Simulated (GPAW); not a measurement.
Planning a run of GPAW 26.7.0 on ZrSe2 (2H monolayer). The input:

```python
import json
import numpy as np
from gpaw.mpi import world
from gpaw.response.g0w0 import G0W0

gw = G0W0('full.gpw',
    filename='gw',
    kpts=[0, 2, 4, 5],
    bands=(10, 14),
    ecut=32,
    nbands=68,
    truncation='2D',
    integrate_gamma='sphere',
    q0_correction=False,
    frequencies={'type': 'nonlinear', 'domega0': 0.15, 'omega2': 15.0},
    eta=0.1,
    nblocksmax=True)
gw.calculate()
res = {mode: {k: v for k, v in r.items() if k != 'sigma_eskwn'}
       for mode, r in gw.all_results.items()}

if world.rank == 0:
    with open('result.json', 'w') as f:
        json.dump(res, f, default=lambda x: x.tolist())
```

```sh
mpirun -n 8 gpaw python run.py
```

The stored states that it reads are on a 9×9×1 mesh. The cell holds 3 atoms: 1 Zr and 2 Se. Cell: a = 3.606 Å, b = 3.606 Å, c = 14.800 Å, α = 90.0°, β = 90.0°, γ = 120.0°. Vacuum lies along c.

How long will it take on 8 MPI ranks of Intel Xeon 6975P-C (Granite Rapids), shared host, and how much memory?

It took 2.3 min; on shared hardware allow 70 s to 4.7 min. Peak host memory was 3.2 GiB.

The screening grows as filled bands × empty bands × pairs of k points, times the square of the screening basis for the matrix.

[Paths, hosts, dates, memory and timing lines, banners, echoed tables and standing remarks are left out of the program output.]

[Logs are printed without paths, hosts, clocks, repeated set-up lines and the standing remarks that a program may print on its own settings, such as how far it seeks lower states.]

[Runs of the session that timed out or met a known fault of the program may be left out.]

[Hosts, paths, dates, database ids (printed as entryN), source tags and the programs' standing remarks are cut or masked in the printed files.]
